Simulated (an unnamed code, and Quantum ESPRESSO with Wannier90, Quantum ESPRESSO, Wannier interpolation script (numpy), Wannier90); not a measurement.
## Do two codes agree on the Hall response of 2H CrTe2 monolayer?

The same cell of 2H CrTe2 monolayer goes through two programs. Which numbers are robust?

Calculated with the unnamed code, and Quantum ESPRESSO with Wannier90; PBE, plane waves, spinors with spin–orbit coupling; Wannier interpolation.

### Step 1. The starting structure

The cell holds 3 atoms: 1 Cr and 2 Te. Its edges and angles: a = 3.529 Å, b = 3.529 Å, c = 16.590 Å, α = 90.0°, β = 90.0°, γ = 120.0°. own sheet built from covalent radii, 13 A of vacuum; start for a relaxation. Vacuum lies along c.

 

### Step 2. Coarse relaxation

The built sheet is only a guess, so atoms and in-plane cell are relaxed first, cheaply: no spin–orbit coupling and a coarse mesh. The height of the cell is held.

The input, input.yaml:

```yaml
crystal:
  lattice:
    - [3.52898, 0.0, 0.0]
    - [-1.76449, 3.056186, 0.0]
    - [0.0, 0.0, 16.59]
  atoms:
    - { symbol: Cr, position: [0.0, 0.0, 0.5], spin: 3.0 }
    - { symbol: Te, position: [0.33333333, 0.66666667, 0.60812708] }
    - { symbol: Te, position: [0.33333333, 0.66666667, 0.39187292] }
magnetization:
  spin_polarized: true
kpoints:
  mp_grid: { grid: [6, 6, 1] }
scf:
  occupations: { method: fermi_dirac, width: 0.05 }
  max_iter: 100
  lower_state_search: "off"
hamiltonian:
  xc: pbe
  pseudopotentials: { kind: paw, paw: { folder: soft_1 } }
relax:
  adjacent_minimum: "off"
  f_tol: 0.05
  max_steps: 40
  cell: { fix: [c, alpha, beta] }
```

Command:

```bash
> dft run input.yaml --threads 4 --pin off --max-ram 10240MiB --backend cpu --events-out ev --progress --plain --runs-dir out
```

Numbers of over 12 decimals in the logs are rounded to 6 here.

The program printed:

```text
Engine: dft, x86_64-unknown-linux-gnu
Pseudopotentials: kind: paw
Pseudopotential: Cr, paw, valence charge 14, recommended cutoff 420 eV (normal), soft_1/Cr.paw
Pseudopotential: Te, paw, valence charge 16, recommended cutoff 420 eV (normal), soft_1/Te.paw
Functional definition: PBE
  parameter kappa = 0.804
  parameter beta = 0.066725
[...]
cell:  # Å, volume = 192.1550 Å³
    - [3.657104, 0, 0.0]
    - [-1.828552, 3.167145, 0.0]
    - [0.0, 0.0, 16.59]
  atoms:
    - { symbol: Cr, position: [3.7007434429898756e-17, 3.289549685743081e-17, 0.5] }
    - { symbol: Te, position: [0.333333, 0.666667, 0.602196] }
    - { symbol: Te, position: [0.333333, 0.666667, 0.397804] }
[key lines of the parts left out:]
SCF converged after 10 iterations
Magnetization: 2.0008 μB (24.0004 up, 21.9996 down)
Free energy (F): -17338.070674 eV
Fermi energy:    1.303648 eV
P = ⅓ Tr σ = -0.0067 GPa (-0.067 kbar)
```

Run time: 7.7 s. Hardware: 4 threads of Intel Xeon Platinum 8375C at 2.90GHz (Ice Lake), shared host; peak memory 0.55 GiB.

The steps of the relaxation:

```csv
step,energy less that of the first step (eV),largest force component (eV/Å),pressure (GPa),volume (Å³)
1,0.0000,0.4497,0.38,178.93
2,-0.0237,0.8844,1.01,195.87
3,-0.0966,0.0098,0.17,189.92
4,-0.0980,0.0447,0.00,191.37
5,-0.0984,0.0064,0.00,192.15
6*,-0.0995,0.0069,-0.01,192.15
```

Relaxation steps marked * repeat the geometry before them on a plane-wave basis chosen anew for their cell, so energy and pressure can jump there.

The run keeps the 12 symmetry operations that it works with, so distortions that break them were not tested.

| cell as run | before | after | change |
| --- | --- | --- | --- |
| a (Å) | 3.529 | 3.657 | +3.6 % |
| b (Å) | 3.529 | 3.657 | +3.6 % |

The atoms that moved most (Å, along periodic axes as changes of fractional coordinates times the final cell, across vacuum about the mean position):

| atom | dx | dy | dz | length |
| --- | --- | --- | --- | --- |
| Te2 | 0.000 | 0.000 | -0.098 | 0.098 |
| Te3 | 0.000 | 0.000 | 0.098 | 0.098 |

Final coordinates:

```cif
data_structure
_symmetry_space_group_name_H-M 'P 1'
_symmetry_Int_Tables_number 1
_cell_length_a 3.6571
_cell_length_b 3.6571
_cell_length_c 16.5900
_cell_angle_alpha 90.000
_cell_angle_beta 90.000
_cell_angle_gamma 120.000
_cell_volume 192.15
loop_
_atom_site_label
_atom_site_type_symbol
_atom_site_fract_x
_atom_site_fract_y
_atom_site_fract_z
_atom_site_occupancy
Cr1 Cr 0.00000 0.00000 0.50000 1
Te2 Te 0.33333 0.66667 0.60220 1
Te3 Te 0.33333 0.66667 0.39780 1
```

### Step 3. Relaxation

A finer mesh and a tighter force limit carry the relaxation on; a new start also renews the basis for the changed cell.

input.yaml, the sections that differ from step 2:

```yaml
crystal:
  lattice:
    - [3.6571041673, 0.0, 0.0]
    - [-1.8285520836, 3.1671451131, 0.0]
    - [0.0, 0.0, 16.59]
  atoms:
    - { symbol: Cr, position: [0.0, 0.0, 0.5], spin: 3.0 }
    - { symbol: Te, position: [0.3333333333, 0.6666666667, 0.6021958879] }
    - { symbol: Te, position: [0.3333333333, 0.6666666667, 0.3978041121] }
kpoints:
  mp_grid: { grid: [8, 8, 1] }
relax:
  adjacent_minimum: "off"
  f_tol: 0.01
  max_steps: 60
  cell: { fix: [c, alpha, beta] }
# magnetization, scf, hamiltonian: as in step 2
```

The program printed:

```text
[...]
Crystal: 3 atoms, lattice volume = 192.155 Å³
Basis set: ecut = 420 eV, 3715 PW (Γ), exchange–correlation on 50×50×240 points (8 copies of the dense FFT grid, shifted against one another)
Bands: 30, of which v1, the nominal top of the filled ones, is band 23 counted from 1 (22 counted from 0)
Symmetry: 12 space group operations
[...]
--- Relaxed structure (3 steps of the walk, 2 accepted, 1 SCFs on fresh bases) ---
[...]
cell:  # Å, volume = 192.3450 Å³
    - [3.658911, -2.8881825794247914e-11, 0.0]
    - [-1.829456, 3.168710, 0.0]
    - [0.0, 0.0, 16.59]
  atoms:
    - { symbol: Cr, position: [0.0, -2.8783559898885975e-17, 0.5] }
    - { symbol: Te, position: [0.333333, 0.666667, 0.601989] }
    - { symbol: Te, position: [0.333333, 0.666667, 0.398011] }
[key lines of the parts left out:]
SCF converged after 9 iterations
Magnetization: 2.0004 μB (24.0002 up, 21.9998 down)
Free energy (F): -17338.071932 eV
Fermi energy:    1.298151 eV
P = ⅓ Tr σ = 0.0019 GPa (0.019 kbar)
```

Elapsed: 8.4 s, on 4 threads; peak memory 0.57 GiB.

Little changed from the start: no atom moved by 0.005 Å and no cell edge by 0.1 %.

The relaxations use PAW potentials, the runs below norm-conserving ones.

### Step 4. Self-consistent run, the unnamed code

Without spin–orbit coupling the anomalous Hall conductivity of a collinear magnet vanishes, so the run uses two-component states. It also sets the energy scale for the windows of the Wannier step. With the coupling on, the direction of the moments lowers the symmetry and decides which components may be finite. A path through the zone is solved too, as a test for the model.

Starting order: parallel moments, majority spin along (0.00, 0.00, 1.00).

The input, input.yaml:

```yaml
crystal:
  lattice:
    - [3.6589113368, 0.0, 0.0]
    - [-1.8294556684, 3.1687101679, 0.0]
    - [0.0, 0.0, 16.59]
  atoms:
    - { symbol: Cr, position: [0.0, 0.0, 0.5], spin: 3.0, spin_axis: [0.0, 0.0, 1.0] }
    - { symbol: Te, position: [0.3333333333, 0.6666666667, 0.6019888114] }
    - { symbol: Te, position: [0.3333333333, 0.6666666667, 0.3980111886] }
kpoints:
  mp_grid: { grid: [7, 7, 1] }
  band_path:
    path:
      - [0.0, 0.0, 0.0]
      - [0.5, 0.0, 0.0]
      - [0.3333333333, 0.3333333333, 0.0]
      - [0.0, 0.0, 0.0]
    npoints: 15
scf:
  occupations: { method: fermi_dirac, width: 0.05 }
  n_extra_bands: 12
  max_iter: 120
  lower_state_search: "off"
  convergence: { dr2_threshold: 1.0e-08 }
hamiltonian:
  xc: pbe
  pseudopotentials: { kind: nc_fr }
magnetization:
  noncollinear: true
  spin_orbit: true
basis:
  ecutwfc: 1020.0
output:
  write_bands: true
  eigenvalues: true
checkpoint:
  write: ck
```

The program printed:

```text
Warning: basis.ecutwfc = 1020 eV is below the records' recommended 1278.935154 eV, and the density's cutoff is lower with it unless basis.ecutrho_ratio is high enough to keep the records' density cutoff: compare with a run at a higher cutoff
[...]
Crystal: 3 atoms, lattice volume = 192.345 Å³
Basis set: ecut = 1020 eV, 14283 PW (Γ)
[...]
k-point 0: bands = [... 42 lower, 0.8529, 1.1104, 1.4057, 2.7711, 3.3026, 3.4662, 3.7977, 3.8865, ... 8 higher]
  k-point 1: bands = [... 42 lower, 0.6671, 0.8412, 1.0373, 2.3321, 2.6317, 2.7421, 3.1087, 3.4838, ... 8 higher]
  k-point 2: bands = [... 42 lower, 0.3517, 0.4696, 0.7420, 1.3225, 2.1033, 2.1952, 2.5343, 3.5954, ... 8 higher]
  k-point 11: bands = [... 42 lower, 0.0120, 0.0888, 0.5644, 0.6532, 1.4842, 2.2193, 2.6015, 3.5328, ... 8 higher]
[key lines of the parts left out:]
SCF converged after 14 iterations
Magnetization: |M| = 2.0677 μB,  M = (-0.0000, +0.0000, +2.0677) μB
Free energy (F): -8121.618798 eV
Fermi energy:    1.359104 eV
```

Wall time 73 s (4 threads); peak memory 3.1 GiB.

Numbers from this step:

```
Fermi energy  : 1.359 eV
magnetization : 2.068 μB
```

The run ends ferromagnetic, in the typed pattern.

The cutoff lies under the one recommended for these potentials, to save time; total energies need not be converged at it.

### Step 5. Topological invariants

The run restarts from the converged density, follows the filled states over planes of the zone, and reads parities where the symmetry of the state allows it.

input.yaml, the sections that differ from step 4:

```yaml
kpoints:
  mp_grid: { grid: [7, 7, 1] }
checkpoint:
  read: ck
output:
  topological_invariants: true
# crystal, scf, hamiltonian, magnetization, basis: as in step 4
```

The program printed:

```text
[...]
Crystal: 3 atoms, lattice volume = 192.345 Å³
Basis set: ecut = 1020 eV, 14283 PW (Γ)
Bands: 58, of which v1, the nominal top of the filled ones, is band 46 counted from 1 (45 counted from 0)
Symmetry: 6 space group operations + 6 with time reversal
[...]
k-points: 12 of 49 (time reversal used)
[...]
smallest direct gap kept (no minimum is searched for): 0.0013 eV, known to 3.4e-3 eV, at k = (0.0893, 0.8839, 0.0000) in reciprocal vectors
  plane       C
  k3 = 0      –   in a cell that reaches it, or an image of one, bands 46 and 47 are not found separated: smallest gap kept 0.0013 eV, known to 3.4e-3 eV, at k = (0.0893, 0.8839, 0.0000) in reciprocal vectors
[key lines of the parts left out:]
Converged-ψ floor refinement (derivative, response, wavefunction or occupation consumer): ⟨swp⟩=10.2  Hψ=3067  notcnv=0
SCF converged after 3 iterations
Magnetization: |M| = 2.0677 μB,  M = (+0.0000, +0.0000, +2.0677) μB
Free energy (F): -8121.618798 eV
Fermi energy:    1.359171 eV
```

Run time: 89 s. Hardware: 4 threads; peak memory 3.8 GiB.

Planes of the zone:

```
normal   place                         result
    b3  centre  bands touch or are unresolved
```

The lowest 46 bands and the next ones touch, or come too close for this mesh to tell, so no index of the whole zone is read.

### Step 6. Overlaps and projections

The dense sums are done on a tight-binding model made from this coarse mesh. The frozen window covers the Fermi energy, where the model has to be best; the outer window reaches high to give the trial orbitals states to project on.

Trial orbitals: Cr 4s, Cr 3d, Te 5s and Te 5p (28 spinor functions). The windows are counted from the Fermi energy of the run before: outer to 10.4 eV above it, frozen to 3.0 eV.

input.yaml: that of step 5 with these lines changed.

```diff
@@ -27,3 +27,12 @@
   read: ck
+  post_process_only: true
 output:
-  topological_invariants: true
+  wannier:
+    kmesh: [4, 4, 1]
+    projections:
+      - { species: Cr, l: s, shell: 4 }
+      - { species: Cr, l: d, shell: 3 }
+      - { species: Te, l: s, shell: 5 }
+      - { species: Te, l: p, shell: 5 }
+    seedname: w
+    disentanglement: { window: [-11.27, 11.74], frozen_window: [-11.27, 4.36] }
```

The program printed:

```text
[...]
Crystal: 3 atoms, lattice volume = 192.345 Å³
Basis set: ecut = 1020 eV, 14283 PW (Γ)
Bands: 58, of which v1, the nominal top of the filled ones, is band 46 counted from 1 (45 counted from 0)
Symmetry: 6 space group operations + 6 with time reversal
[...]
k-points: 12 of 49 (time reversal used)
Projection manifold: j_resolved (fully-relativistic pseudo-atomic orbitals)
[...]
--- Band table (eV; the first three rows and the last of 12) ---
  k-point 0: bands = [... 42 lower, 0.8529, 1.1104, 1.4057, 2.7711, 3.3026, 3.4662, 3.7977, 3.8865, ... 8 higher]
  k-point 1: bands = [... 42 lower, 0.6671, 0.8412, 1.0373, 2.3321, 2.6317, 2.7421, 3.1087, 3.4838, ... 8 higher]
  k-point 2: bands = [... 42 lower, 0.3517, 0.4696, 0.7420, 1.3225, 2.1033, 2.1952, 2.5343, 3.5954, ... 8 higher]
  k-point 11: bands = [... 42 lower, 0.0120, 0.0888, 0.5644, 0.6532, 1.4842, 2.2193, 2.6015, 3.5328, ... 8 higher]
[key lines of the parts left out:]
Magnetization: |M| = 2.0677 μB,  M = (+0.0000, -0.0000, +2.0677) μB
Free energy (F): -8121.618798 eV
Fermi energy:    1.359104 eV
```

Elapsed: 55 s, on 4 threads; peak memory 2.4 GiB.

The run warns that some states missed the solver's threshold; the test on the path below shows whether that reached the model.

The run wrote the overlaps, projections and energies for the next step.

### Step 7. Sums over the zone

Now the model is summed over the zone. Several meshes show the convergence; the finer ones use the symmetry of the state to skip equivalent points.

A script picks the subspace from the projections, lowers the spread by a short descent, and takes spin and orbital operators from the orthonormalised projections. Pairs of states closer than 0.02 eV are damped in the spin and orbital sums (the key broadening serves the optics alone). Meshes are rounded to multiples of the Wannier mesh, and the results are averaged over the point group, which imposes its zeros and equalities. The tops of the windows are set anew from the energies on the Wannier mesh. The cell holds 16.6 Å along the normal, vacuum included. Logs give S/cm of that cell; tables and results give the sheet's conductance, and components with a current or field along the normal have no meaning. The axis is that of the majority spin, which the programs print as a positive magnetization.

The input, berry.in:

```
seed = w
model = projections
fermi_energy = 1.35910
temperature = 100
threads = 4
electrons = 18
moments = -0.000 0.000 2.277  -0.000 0.000 -0.140  0.000 -0.000 -0.140
meshes = 52 52 1  112 112 1  164 164 1
reduce_mesh = true
outer_window = -11.27 11.51
frozen_window = -11.27 4.36
subspace_iterations = 15
spread_steps = 150
start = atomic
broadening = 0.05
plane = -0.5 -0.5 -0.0  1 0 0  0 1 0
plane_points = 61
node_window = 0.2
node_mesh = 14
tight_binding_limit = true
bands_file = bands.tsv
path = 0 0 0  0.5 -0 0  0.33333333 0.33333333 0  0 0 0
check_window = 1.5
```

Command:

```bash
> python berry.py berry.in
```

The program printed:

```text
Wannier interpolation of Berry-phase quantities

 bands 77, functions 28, k-points 16 (4 4 1), neighbours 8
 states in the outer window: 44 to 48; frozen: 25 to 26
 subspace: Omega_I = 37.5916 A^2 after 15 iterations; least singular value of the projections 1.60e-01; spread descent 142 steps; share on the trial orbitals 0.9705
 total spread 50.8221 A^2
   n      centre (A)                     spread (A^2)
   1    0.0000    0.0021    8.2950     4.6674
   2    0.0000   -0.1234    8.2950     4.3710
   3    0.0000    0.0035    8.2950     0.9526
   4    0.0000   -0.0945    8.2950     3.3093
   5    0.0000   -0.0064    8.2950     0.8326
   6    0.0000   -0.0057    8.2950     1.0515
[...]
sums are averaged over 12 operations of the point group (6 with time reversal)
 Fermi level of the model for 18 electrons at 100 K: 1.3487 eV (-10 meV from the typed one)

 bands on the path within 1.5 eV of the Fermi level: miss against the run's own, r.m.s. 29.6 meV, largest 148 meV (751 levels)
 model ready after 2 s

 anomalous Hall conductivity at the Fermi level (S/cm)
   mesh            T = 0: yz          zx          xy    |  T: yz          zx          xy       seconds   points summed
   52   52    1          0.0         0.0       -29.0  |         0.0         0.0       -27.1       0.9      2704
  112  112    1          0.0         0.0       -26.8  |         0.0         0.0       -26.3       0.8      2320
  164  164    1          0.0         0.0       -26.9  |         0.0         0.0       -26.5       1.6      4816
 mesh 52 52 1: spin Hall z:xy x:yz y:zx      -3.1      -0.6      -2.0; orbital     118.1      33.8      45.8; Nernst   0.000   0.000   0.016
 mesh 112 112 1: spin Hall z:xy x:yz y:zx      -5.9      -0.6      -1.9; orbital     121.7      34.6      42.5; Nernst   0.000   0.000   0.037
 mesh 164 164 1: spin Hall z:xy x:yz y:zx      -5.7      -0.6      -1.9; orbital     121.6      34.6      42.4; Nernst   0.000   0.000   0.034
 without the off-diagonal position elements, mesh 112 112 1, at T:         0.0         0.0       -24.5
 largest part removed by the averaging on the shifted mesh 52 52 1 (noise of model and mesh): ahc 0, shc 1, ohc 5

 at the Fermi level, T = 100 K: states below 18.000, density of states 3.175 /eV a cell
 anomalous Nernst conductivity yz zx xy (A/(m K)):     0.000     0.000     0.034
 plasma energies xx yy zz (eV):    1.695    1.695    0.000
 spin moment of the model (muB):    0.000    0.000    2.051
 orbital moment about the atoms (muB):   0.0000   0.0000   0.0215
 spin Hall conductivity ((hbar/e) S/cm); rows current, columns field
   x         0.0        0.0        0.0
             0.0        0.0       -0.6
             0.0        1.9        0.0
   y         0.0        0.0        0.6
             0.0        0.0        0.0
            -1.9        0.0        0.0
   z         0.0       -5.7        0.0
             5.7        0.0        0.0
             0.0        0.0        0.0
 orbital (atom-centred) Hall conductivity ((hbar/e) S/cm); rows current, columns field
   x         0.0        0.0        0.0
             0.0        0.0       34.6
             0.0      -42.4        0.0
   y         0.0        0.0      -34.6
             0.0        0.0        0.0
            42.4        0.0        0.0
   z         0.0      121.6        0.0
          -121.6        0.0        0.0
             0.0        0.0        0.0
[...]
curvature map on 61 x 61 points: largest |Omega| x y z (A^2)        0.0        0.0       87.6

 touching points of neighbouring bands within 0.2 eV: 0 found (0 s; the search isn't exhaustive)
    k (fractional)              lower band  E-EF (eV)  Chern number

 done after 7 s
```

It took 7.8 s on 4 threads; peak memory 0.14 GiB.

The model follows the run's bands within 1.5 eV of the Fermi energy to 30 meV r.m.s. and 148 meV at worst, inside the 50 and 400 meV that were set as limits.

On the meshes from coarse to fine the Hall conductance at 100 K reads -0.116, -0.112 and -0.113 e²/h. The value is small, and the last step changes it by about 9.4e-4.

On the meshes from coarse to fine the spin Hall component z:xy at 100 K reads -0.013, -0.025 and -0.024 (hbar/e) e²/h. The value is small, and the last step changes it by about 8.6e-4.

T = 100 K, mesh [164, 164, 1]. Anomalous Hall conductivity, xy against shift of the Fermi energy, zero at the neutral filling:

shift of the Fermi energy (eV), anomalous Hall conductivity, xy (e²/h) and a bar from the least value:
```
    -1.50       1.24 #############################
    -1.35       1.07 ###########################
    -1.20       0.66 ######################
    -1.05       0.64 ######################
    -0.95      -1.41 
    -0.80       0.64 ######################
    -0.65       1.36 ##############################
    -0.50       0.47 ####################
    -0.35       0.10 ################
    -0.20       0.07 ################
    -0.05      -0.07 ###############
     0.00      -0.11 ##############
     0.05      -0.12 ##############
     0.20      -0.09 ##############
     0.35      -0.09 ##############
     0.50      -0.12 ##############
     0.65      -0.18 #############
     0.80      -0.22 #############
     0.95      -0.17 #############
     1.05      -0.92 #####
     1.20      -0.62 #########
     1.35      -0.71 ########
     1.50      -0.74 #######
```

T = 100 K, mesh [164, 164, 1]. Table of spin Hall conductivity, z:xy by shift of the Fermi energy, zero at the neutral filling:

shift of the Fermi energy (eV), spin Hall conductivity, z:xy ((hbar/e) e²/h) and a bar from the least value:
```
    -1.50      0.009 ##########
    -1.35      0.287 ##################
    -1.20      0.482 ########################
    -1.05      0.193 ################
    -0.95     -0.364 
    -0.80      0.286 ##################
    -0.65      0.714 ##############################
    -0.50      0.248 #################
    -0.35     -0.023 #########
    -0.20     -0.112 #######
    -0.05     -0.061 ########
     0.00     -0.024 #########
     0.05      0.002 ##########
     0.20     -0.005 ##########
     0.35     -0.002 ##########
     0.50      0.011 ##########
     0.65      0.013 ##########
     0.80      0.027 ###########
     0.95      0.036 ###########
     1.05      0.135 ##############
     1.20      0.237 #################
     1.35      0.236 #################
     1.50      0.269 ##################
```

[end of part 1 of 2]

[Logs and program files are shortened in this print: banners, set-up blocks, solver, clock and traceback lines can be left out without a mark of their own.]

[Logs are printed without paths, hosts, clocks, repeated set-up lines and the standing remarks that a program may print on its own settings, such as how far it seeks lower states.]

[Hosts, paths, dates, database ids (printed as entryN), source tags and the programs' standing remarks are cut or masked in the printed files.]

[Where a cell is said to come from a database of computed structures, the database is the Materials Project.]

[Lattice constants of own cells that a recipe calls measured were typed without a cited source.]

[This study's Quantum ESPRESSO runs used version 7.5.]
